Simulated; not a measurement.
# Simulated STM of Ag(210), part 3 of 3

Aim: Tersoff-Hamann images and vacuum spectra of Ag(210).

Plane-wave DFT, PBE, built-in PAW (the session's first sound run).

So far, work function, upper face (eV): step 2 (relaxing the slab) 4.21; step 3 (images and spectra) 4.20.

**4. Another functional: hamiltonian.xc = "lda"**

This step: plane-wave DFT, LDA, built-in PAW; Tersoff-Hamann images, but for the change named below.

The geometry is kept and the functional is LDA; other changes against the main runs: but for the change named below files.

Contents of input.yaml:

```yaml
crystal:
  lattice:
    - [4.09, 0.0, 0.0]
    - [-2.045, 4.57275901, 0.0]
    - [0.0, 0.0, 25.2309662252]
  atoms:
    - { symbol: Ag, position: [0.1, 0.2, 0.3368876136] }
    - { symbol: Ag, position: [0.8, 0.6, 0.3731348106] }
    - { symbol: Ag, position: [0.5, 0.0, 0.4093820075] }
    - { symbol: Ag, position: [0.200269821, 0.3999520348, 0.4473298269] }
    - { symbol: Ag, position: [0.8985113735, 0.7961235865, 0.485576139] }
    - { symbol: Ag, position: [0.5949591824, 0.1891002786, 0.5222261095] }
    - { symbol: Ag, position: [0.292893089, 0.5847471729, 0.5594796504] }
    - { symbol: Ag, position: [-0.0047032147, -0.0111387506, 0.5994007205] }
    - { symbol: Ag, position: [0.6918499379, 0.381892469, 0.6352651311] }
    - { symbol: Ag, position: [0.3888102307, 0.7761788106, 0.6675545311] }
kpoints:
  mp_grid: { grid: [16, 14, 1] }
hamiltonian:
  xc: lda
scf:
  occupations: { method: fermi_dirac, width: 0.05 }
  convergence: { dr2_threshold: 1.0e-09 }
  n_extra_bands: 22
efield:
  axis: 3
  dipole_correction: true
  ramp_position: 0.97
  ramp_width: 0.06
output:
  band_densities: [{ e_range: [-1.0, 0] }, { e_range: [0, 1.0] }]
  write_potential: true
  write_density: true
  volumetric_format: npy
```

Run with:

```console
$ dft run input.yaml --threads 4 --pin off --max-ram 6144MiB --backend cpu --events-out ev --progress --plain --runs-dir out
```

Numbers of over 12 decimals in the logs are rounded to 6 here.

The log of the run:

```text
[...]
Crystal: 10 atoms, lattice volume = 471.884 Å³
Basis set: ecut = 420 eV, 9237 PW (Γ)
Bands: 117, of which v1, the nominal top of the filled ones, is band 95 counted from 1 (94 counted from 0)
Symmetry: 1 space group operations
[...]
k-points: 114 of 224 (time reversal used)
[...]
SCF iter   1: F=—  HF=-74577.707372 eV  |F-HF|=—  |Δ(HF+E_count)|=         —  Δρ=8.11e-3  dr2=2.95e-1  ethr=1.77e-3  p=-0.004 e·Å  D=-1.70e-3 V/Å  ΔV_dip=0.04 eV  dr2_dipole=1.25e-5  V_vac-E_F(+/−)=4.47/4.43 eV  ⟨swp⟩=6.6  Hψ=54101  notcnv=0  defer=876
[...]
SCF iter   9: F=-74577.630549 eV  HF=-74577.630549 eV  |F-HF|=8.73e-11  |Δ(HF+E_count)|=  4.07e-10  Δρ=3.86e-7  dr2=5.62e-10  ethr=1.00e-12  p=-0.005 e·Å  D=-1.90e-3 V/Å  ΔV_dip=0.05 eV  dr2_dipole=6.67e-13  V_vac-E_F(+/−)=4.61/4.56 eV  ⟨swp⟩=14.7  Hψ=67568  notcnv=0
SCF 1 converged in 9 iterations: F = -74577.630549 eV  dr2 = 5.62e-10
[...]
SCF converged after 9 iterations
Free energy (F): -74577.630549 eV
[...]
Internal energy: -74577.609497 eV  (E = F + TS)
E sigma→0 (E₀):  -74577.620023 eV
Entropy (-TS):   -0.021052 eV (-2.105 meV/atom)
Fermi energy:    3.176826 eV
Dipole field:    D = -0.001901 V/Å  (p = -0.004957 e·Å, saw-weighted, corrected)
Work function:   Φ+ = 4.6128 eV   Φ− = 4.5649 eV
[...]
--- Band table (eV; the first three rows and the last of 114) ---
  k-point 0: bands = [... 91 lower, 0.5975, 0.6431, 2.2531, 4.2044, 5.2044, 5.5569, 6.0755, 6.2581, ... 18 higher]
  k-point 1: bands = [... 91 lower, 0.6026, 0.6551, 2.2816, 4.2241, 4.4835, 5.2246, 6.2573, 6.3209, ... 18 higher]
  k-point 2: bands = [... 91 lower, 0.6037, 0.6936, 2.3663, 3.5212, 4.2159, 4.5052, 5.8255, 6.3249, ... 18 higher]
  k-point 113: bands = [... 91 lower, 0.9427, 1.7135, 1.7204, 2.8828, 3.4339, 3.5904, 4.7076, 4.7778, ... 18 higher]
--- Band densities, each state counted as filled ---
  window                                       electrons  max residual (eV)  cut levels
  e_range: [-1, 0]                              2.848214             3.4e-6           0
  e_range: [0, 1]                               2.812500             4.7e-4           0
```

Elapsed: 4.2 min, on 4 threads of Arm Neoverse V2, shared host; peak memory 5.8 GiB.

Numbers from this step:

```yaml
energy_at_zero_smearing: -74577.6200 eV
work_function_upper_face: 4.613 eV
work_function_lower_face: 4.565 eV
dipole_along_the_normal: -0.004957 e·Å
decay_constant_at_minus_1_v: 1.183 Å⁻¹
decay_constant_at_plus_1_v: 1.173 Å⁻¹
step_between_the_vacuum_levels: 0.04796 eV
```

Tip height over the top atom over a1 and a2. Constant current at the density 1.721e-04 e/Å^3, sample bias -1 V.

Values in Å, 12 rows by 16 columns, each cell a mean:
```
2.95 2.98 3.02 3.06 3.09 3.13 3.15 3.16 3.15 3.13 3.11 3.07 3.03 2.99 2.96 2.95
3.01 3.04 3.08 3.12 3.16 3.18 3.19 3.20 3.18 3.16 3.13 3.09 3.05 3.02 3.00 2.99
3.06 3.09 3.13 3.16 3.19 3.21 3.21 3.20 3.18 3.15 3.12 3.08 3.05 3.02 3.02 3.03
3.07 3.10 3.14 3.16 3.18 3.19 3.19 3.17 3.15 3.12 3.08 3.05 3.02 3.01 3.01 3.03
3.04 3.07 3.10 3.12 3.13 3.13 3.12 3.10 3.07 3.04 3.01 2.99 2.98 2.98 2.99 3.01
3.00 3.02 3.04 3.05 3.06 3.05 3.04 3.02 2.99 2.97 2.95 2.93 2.93 2.93 2.95 2.97
2.92 2.93 2.94 2.94 2.94 2.93 2.92 2.91 2.89 2.88 2.87 2.87 2.87 2.88 2.89 2.90
2.84 2.85 2.85 2.85 2.85 2.84 2.84 2.84 2.84 2.84 2.84 2.84 2.84 2.84 2.84 2.84
2.78 2.77 2.77 2.77 2.78 2.79 2.81 2.82 2.84 2.84 2.85 2.84 2.83 2.82 2.81 2.79
2.76 2.75 2.76 2.77 2.79 2.82 2.85 2.87 2.89 2.90 2.89 2.88 2.86 2.84 2.81 2.78
2.80 2.80 2.82 2.85 2.89 2.92 2.96 2.98 2.99 2.99 2.98 2.96 2.93 2.89 2.85 2.82
2.87 2.88 2.91 2.95 2.99 3.02 3.05 3.07 3.07 3.07 3.05 3.02 2.98 2.94 2.90 2.88
```
Columns: a1 from 0 to 0.967; rows upwards: a2 from 0 to 0.944.

Tip height over the top atom over a1 and a2. Constant current at the density 1.537e-04 e/Å^3, sample bias +1 V.

Ten even steps from '0' (2.77 Å) to '9' (3.17 Å):
```
444555667788888888877766554444
555667788899999999887766655544
566777889999999999887776655555
667788899999999999887776666566
677788899999999988877766666666
677788889999988887776666666666
667777888888877776666655555566
666666677776666666555555555555
555555555555555555544444444455
444444444444444444444444444444
322222222223333333333333333333
111111111122223333333333332222
100000001112223333333333322211
000000001122233344444333322110
000000111223344445544443322110
100111223344555555555544332211
112223344556666776666554433222
333344556677778887777665544333
```
Columns: a1 from 0 to 0.967; rows upwards: a2 from 0 to 0.944.

The work function comes to 4.61 eV, +0.41 eV from the first level.

**5. Another functional: hamiltonian.xc = "rpbe"**

This step: plane-wave DFT, RPBE, built-in PAW; Tersoff-Hamann images, but for the change named below.

The geometry is kept and the functional is RPBE; other changes against the main runs: but for the change named below files.

Changes to input.yaml since step 4:

```diff
@@ -19,3 +19,3 @@
 hamiltonian:
-  xc: lda
+  xc: rpbe
 scf:
```

The log of the run:

```text
[...]
Crystal: 10 atoms, lattice volume = 471.884 Å³
Basis set: ecut = 420 eV, 9237 PW (Γ)
Bands: 117, of which v1, the nominal top of the filled ones, is band 95 counted from 1 (94 counted from 0)
Symmetry: 1 space group operations
[...]
k-points: 114 of 224 (time reversal used)
[...]
SCF iter   1: F=—  HF=-75983.675439 eV  |F-HF|=—  |Δ(HF+E_count)|=         —  Δρ=3.47e-3  dr2=6.32e-2  ethr=1.77e-3  p=-0.004 e·Å  D=-1.70e-3 V/Å  ΔV_dip=0.04 eV  dr2_dipole=2.80e-5  V_vac-E_F(+/−)=3.94/3.90 eV  ⟨swp⟩=6.4  Hψ=53130  notcnv=0  defer=861
[...]
SCF iter   9: F=-75983.669601 eV  HF=-75983.669601 eV  |F-HF|=0.00e0  |Δ(HF+E_count)|=   1.80e-9  Δρ=3.65e-7  dr2=4.96e-10  ethr=1.00e-12  p=-0.005 e·Å  D=-1.77e-3 V/Å  ΔV_dip=0.04 eV  dr2_dipole=8.76e-13  V_vac-E_F(+/−)=4.01/3.96 eV  ⟨swp⟩=14.9  Hψ=60509  notcnv=0
SCF 1 converged in 9 iterations: F = -75983.669601 eV  dr2 = 4.96e-10
[...]
SCF converged after 9 iterations
Free energy (F): -75983.669601 eV
[...]
Internal energy: -75983.648523 eV  (E = F + TS)
E sigma→0 (E₀):  -75983.659062 eV
Entropy (-TS):   -0.021078 eV (-2.108 meV/atom)
Fermi energy:    3.787612 eV
Dipole field:    D = -0.001774 V/Å  (p = -0.004626 e·Å, saw-weighted, corrected)
Work function:   Φ+ = 4.0080 eV   Φ− = 3.9632 eV
[...]
--- Band table (eV; the first three rows and the last of 114) ---
  k-point 0: bands = [... 91 lower, 1.0628, 1.1777, 2.8495, 4.7762, 5.8513, 6.1926, 6.6226, 6.7107, ... 18 higher]
  k-point 1: bands = [... 91 lower, 1.0673, 1.1919, 2.8790, 4.7995, 5.1156, 5.8586, 6.6484, 6.9418, ... 18 higher]
  k-point 2: bands = [... 91 lower, 1.0682, 1.2371, 2.9668, 4.1456, 4.8183, 5.1045, 6.4644, 6.7136, ... 18 higher]
  k-point 113: bands = [... 91 lower, 1.4880, 2.2944, 2.3058, 3.4961, 4.0486, 4.2050, 5.3234, 5.3886, ... 18 higher]
--- Band densities, each state counted as filled ---
  window                                       electrons  max residual (eV)  cut levels
  e_range: [-1, 0]                              2.794643             2.1e-6           0
  e_range: [0, 1]                               2.857143             2.5e-4           0
```

It took 4 min on 4 threads; peak memory 5.8 GiB.

This step gave:

```yaml
energy_at_zero_smearing: -75983.6591 eV
work_function_upper_face: 4.008 eV
work_function_lower_face: 3.963 eV
dipole_along_the_normal: -0.004626 e·Å
decay_constant_at_minus_1_v: 1.092 Å⁻¹
decay_constant_at_plus_1_v: 1.056 Å⁻¹
step_between_the_vacuum_levels: 0.04476 eV
```

Tip height over the top atom over a1 and a2. Constant current at the density 2.290e-04 e/Å^3, sample bias -1 V.

Ten even steps from '_' (2.72 Å) to '@' (3.23 Å):
```
========++++****######%%%%%%%%%%%%%%%%####******++++======--
++++++****######%%%%%%@@@@@@@@@@@@%%%%%%####****++++++======
++****######%%%%@@@@@@@@@@@@@@@@@@@@%%%%######****++++++++++
****####%%%%%%@@@@@@@@@@@@@@@@@@@@@@%%%%####******++++++++**
**######%%%%@@@@@@@@@@@@@@@@@@@@%%%%%%######******++++++****
**######%%%%%%@@@@@@@@@@@@@@%%%%%%######******++++++++++****
****######%%%%%%%%%%%%%%%%%%######******++++++++++++++++++**
++******####################******++++++================++++
++++++++****************++++++++========------------========
============================------------::::::::------------
::--------------------::::::::::::::::::::::::::::::::::::::
............................................................
____________________................::::::::................
____________________........::::::::::::::::::::........____
________________....::::::--------------------::::::......__
________......::::------======================----::::......
......::::::----====++++++++**********++++++======----::::::
::::------====++++******##############******++++====--------
```
Columns: a1 from 0 to 0.967; rows upwards: a2 from 0 to 0.944.

Tip height over the top atom over a1 and a2. Constant current at the density 2.184e-04 e/Å^3, sample bias +1 V.

Ten even steps from '0' (2.74 Å) to '9' (3.19 Å):
```
444556677888889888887766554444
555667788899999999888776655555
666778889999999999888776665555
667788899999999999887776666666
677888999999999988877766666666
677788889999988887776666666666
667777888888887777666655555566
666666777777666666555555555555
555555555555555555544444444455
444444444444444444444444444444
332222222233333333333333333333
211111111122223333333333332222
100000001112223333333333322211
000000001122333344444433322110
000000112233344455554443322111
100111223344555666655544332211
212223344556667777666655443322
333344556677788888777665544333
```
Columns: a1 from 0 to 0.967; rows upwards: a2 from 0 to 0.944.

The work function comes to 4.01 eV, -0.20 eV from the first level.

**6. The same run with other settings**

This step: plane-wave DFT, PBE, built-in PAW; Tersoff-Hamann images.

A run with a changed input: it repeats the earlier run that gave the images with kpoints.mp_grid.grid from [16, 14, 1] to [4, 4, 1]; its output block differs too.

Changes to input.yaml since step 5:

```diff
@@ -17,5 +17,5 @@
 kpoints:
-  mp_grid: { grid: [16, 14, 1] }
+  mp_grid: { grid: [4, 4, 1] }
 hamiltonian:
-  xc: rpbe
+  xc: pbe
 scf:
```

The log of the run:

```text
[...]
Crystal: 10 atoms, lattice volume = 471.884 Å³
Basis set: ecut = 420 eV, 9237 PW (Γ)
Bands: 117, of which v1, the nominal top of the filled ones, is band 95 counted from 1 (94 counted from 0)
Symmetry: 1 space group operations
[...]
k-points: 10 of 16 (time reversal used)
[...]
SCF iter   1: F=—  HF=-75903.393518 eV  |F-HF|=—  |Δ(HF+E_count)|=         —  Δρ=1.20e-3  dr2=6.51e-2  ethr=1.77e-3  p=-0.004 e·Å  D=-1.70e-3 V/Å  ΔV_dip=0.04 eV  dr2_dipole=1.76e-6  V_vac-E_F(+/−)=4.11/4.07 eV  ⟨swp⟩=6.6  Hψ=4734  notcnv=0  defer=68
[...]
SCF iter  11: F=-75903.396825 eV  HF=-75903.396825 eV  |F-HF|=1.16e-10  |Δ(HF+E_count)|=  4.37e-11  Δρ=1.18e-7  dr2=2.79e-10  ethr=1.00e-12  p=-0.005 e·Å  D=-1.76e-3 V/Å  ΔV_dip=0.04 eV  dr2_dipole=7.00e-11  V_vac-E_F(+/−)=4.32/4.27 eV  ⟨swp⟩=13.3  Hψ=4480  notcnv=0
SCF 1 converged in 11 iterations: F = -75903.396825 eV  dr2 = 2.79e-10
[...]
SCF converged after 11 iterations
Free energy (F): -75903.396825 eV
[...]
Internal energy: -75903.359786 eV  (E = F + TS)
E sigma→0 (E₀):  -75903.378306 eV
Entropy (-TS):   -0.037039 eV (-3.704 meV/atom)
Fermi energy:    3.518558 eV
Dipole field:    D = -0.001771 V/Å  (p = -0.004617 e·Å, saw-weighted, corrected)
Work function:   Φ+ = 4.3183 eV   Φ− = 4.2736 eV
[...]
--- Band table (eV; the first three rows and the last of 10) ---
  k-point 0: bands = [... 91 lower, 0.8718, 0.9800, 2.6375, 4.5820, 5.5985, 5.9500, 6.4728, 6.5489, ... 18 higher]
  k-point 1: bands = [... 91 lower, 0.8800, 1.1789, 2.5208, 3.0446, 3.4794, 4.9293, 5.1198, 6.5968, ... 18 higher]
  k-point 2: bands = [... 91 lower, 0.8924, 1.0311, 1.2041, 2.4359, 2.5266, 4.3325, 4.6511, 5.8296, ... 18 higher]
  k-point 9: bands = [... 91 lower, 1.2739, 2.0731, 2.0861, 3.2683, 3.8218, 3.9693, 5.1061, 5.1585, ... 18 higher]
--- Band densities, each state counted as filled ---
  window                                       electrons  max residual (eV)  cut levels
  e_range: [-1, 0]                              2.750000             2.2e-6           0
  e_range: [0, 1]                               2.125000             9.9e-5           0
```

It took 19 s on 4 threads; peak memory 1.5 GiB; 72 s of CPU time.

```csv
quantity,this run,earlier run,difference
"work function, upper face (eV)",4.318,4.203,0.11
"work function, lower face (eV)",4.274,4.158,0.12
dipole along the normal (e·Å),-0.004617,-0.004688,7.0e-5
decay constant at -1 V (Å⁻¹),1.123,1.124,-0.0014
"corrugation at -1 V, setpoint from 3 Å (Å)",0.4246,0.4879,-0.063
decay constant at +1 V (Å⁻¹),1.168,1.112,0.055
"corrugation at +1 V, setpoint from 3 Å (Å)",0.8135,0.4224,0.39
```

What moves beyond 0.01 in its unit (for the dipole 0.5 % and 5e-5 e·Å, for corrugations under 0.1 Å a tenth of their size): corrugation at +1 V, setpoint from 3 Å (+0.391 Å), work function, lower face (+0.116 eV), work function, upper face (+0.115 eV), corrugation at -1 V, setpoint from 3 Å (-0.0633 Å) and decay constant at +1 V (+0.0552 Å⁻¹), among others.

The change shows in the results, which are not taken further.

**7. The same run with other settings**

Another changed input: it repeats the earlier run that gave the images with efield.dipole_correction from true to false and efield.amplitude to 0.1; its output block differs too.

Changes to input.yaml since step 6:

```diff
@@ -17,3 +17,3 @@
 kpoints:
-  mp_grid: { grid: [4, 4, 1] }
+  mp_grid: { grid: [16, 14, 1] }
 hamiltonian:
@@ -26,5 +26,6 @@
   axis: 3
-  dipole_correction: true
+  dipole_correction: false
   ramp_position: 0.97
   ramp_width: 0.06
+  amplitude: 0.1
 output:
```

The log of the run:

```text
[...]
Crystal: 10 atoms, lattice volume = 471.884 Å³
Basis set: ecut = 420 eV, 9237 PW (Γ)
Bands: 117, of which v1, the nominal top of the filled ones, is band 95 counted from 1 (94 counted from 0)
Symmetry: 1 space group operations
[...]
k-points: 114 of 224 (time reversal used)
[...]
SCF iter   1: F=—  HF=-75903.506601 eV  |F-HF|=—  |Δ(HF+E_count)|=         —  Δρ=3.25e-3  dr2=2.68e0  ethr=1.77e-3  p=-0.004 e·Å  V_vac-E_F(+/−)=5.18/2.88 eV  ⟨swp⟩=6.6  Hψ=53930  notcnv=0  defer=822
[...]
SCF iter  10: F=-75903.381255 eV  HF=-75903.381255 eV  |F-HF|=3.49e-10  |Δ(HF+E_count)|=  6.40e-10  Δρ=2.02e-7  dr2=1.78e-10  ethr=1.00e-12  p=0.190 e·Å  V_vac-E_F(+/−)=5.18/3.04 eV  ⟨swp⟩=15.3  Hψ=54432  notcnv=0
SCF 1 converged in 10 iterations: F = -75903.381255 eV  dr2 = 1.78e-10
[...]
SCF converged after 10 iterations
Free energy (F): -75903.381255 eV
[...]
Internal energy: -75903.360142 eV  (E = F + TS)
E sigma→0 (E₀):  -75903.370699 eV
Entropy (-TS):   -0.021113 eV (-2.111 meV/atom)
Fermi energy:    3.605859 eV
Dipole field:    D = 0.072755 V/Å  (p = 0.189729 e·Å, saw-weighted)
Work function:   not extracted (applied field tilts the vacuum); planar V_es + V_field profile in the machine report
[...]
--- Band table (eV; the first three rows and the last of 114) ---
  k-point 0: bands = [... 91 lower, 0.9313, 1.0204, 2.6691, 4.6037, 5.6592, 6.0051, 6.4788, 6.5528, ... 18 higher]
  k-point 1: bands = [... 91 lower, 0.9360, 1.0339, 2.6983, 4.6262, 4.9290, 5.6712, 6.5296, 6.7531, ... 18 higher]
  k-point 2: bands = [... 91 lower, 0.9370, 1.0769, 2.7853, 3.9617, 4.6402, 4.9246, 6.2738, 6.5948, ... 18 higher]
  k-point 113: bands = [... 91 lower, 1.3298, 2.1247, 2.1343, 3.3130, 3.8649, 4.0207, 5.1346, 5.2077, ... 18 higher]
--- Band densities, each state counted as filled ---
  window                                       electrons  max residual (eV)  cut levels
  e_range: [-1, 0]                              2.830357             4.3e-6           0
  e_range: [0, 1]                               2.839286             1.1e-4           0
```

Run time: 4 min. Hardware: 4 threads; peak memory 5.8 GiB.

```csv
quantity,this run,earlier run,difference
dipole along the normal (e·Å),0.1897,-0.004688,0.19
decay constant at -1 V (Å⁻¹),1.193,1.124,0.068
"corrugation at -1 V, setpoint from 3 Å (Å)",0.4767,0.4879,-0.011
decay constant at +1 V (Å⁻¹),1.164,1.112,0.052
"corrugation at +1 V, setpoint from 3 Å (Å)",0.4075,0.4224,-0.015
```

The applied field differs between the two, so the dipoles differ in any case.

With the dipole correction off, the periodic images add a field of their own to the typed one.

Besides the dipole, what moves beyond 0.01 in its unit (for the dipole 0.5 % and 5e-5 e·Å, for corrugations under 0.1 Å a tenth of their size): decay constant at -1 V (+0.0684 Å⁻¹), decay constant at +1 V (+0.0516 Å⁻¹), corrugation at +1 V, setpoint from 3 Å (-0.0149 Å) and corrugation at -1 V, setpoint from 3 Å (-0.0112 Å).

These numbers are not those of the isolated slab.

**8. Summary of results**

- work function: 4.20 eV
- filled states, sample bias -0.3 V, setpoint the mean density at 3 Å: corrugation 0.57 Å, highest over Ag
- filled states, sample bias -0.3 V, setpoint the mean density at 4.5 Å: corrugation 0.28 Å, highest over Ag
- filled states, sample bias -1 V, setpoint the mean density at 3 Å: corrugation 0.49 Å, highest over Ag
- filled states, sample bias -1 V, setpoint the mean density at 4.5 Å: corrugation 0.21 Å, highest over Ag
- filled states, sample bias -2 V, setpoint the mean density at 3 Å: corrugation 0.48 Å, highest over Ag
- filled states, sample bias -2 V, setpoint the mean density at 4.5 Å: corrugation 0.21 Å, highest over Ag
- empty states, sample bias +0.3 V, setpoint the mean density at 3 Å: corrugation 0.60 Å, highest over Ag
- empty states, sample bias +0.3 V, setpoint the mean density at 4.5 Å: corrugation 0.32 Å, highest over Ag
- empty states, sample bias +1 V, setpoint the mean density at 3 Å: corrugation 0.42 Å, highest over Ag
- empty states, sample bias +1 V, setpoint the mean density at 4.5 Å: corrugation 0.20 Å, highest over Ag
- empty states, sample bias +2 V, setpoint the mean density at 3 Å: corrugation 0.57 Å, highest over Ag
- empty states, sample bias +2 V, setpoint the mean density at 4.5 Å: corrugation 0.23 Å, highest over Ag

**Reading.** The bright spots lie over Ag in the filled states and over Ag in the empty states, with corrugations from 0.20 to 0.60 Å. Between 3 and 5 Å the density falls as exp(−2κz) with κ from 0.90 to 1.15 Å⁻¹, so the current drops by a factor of 6.0 to 9.9 per ångström. On this stepped face the corrugation is mostly the profile of the step. The Tersoff-Hamann model takes an s-wave tip and leaves out forces between tip and sample. The in-plane cell was held at the value typed in, not relaxed. Spin-orbit coupling is left out, which matters for the bands of elements this heavy.

[Logs are printed without paths, hosts, clocks, repeated set-up lines and the standing remarks that a program may print on its own settings, such as how far it seeks lower states.]

[Hosts, paths, dates, database ids (printed as entryN), source tags and the programs' standing remarks are cut or masked in the printed files.]
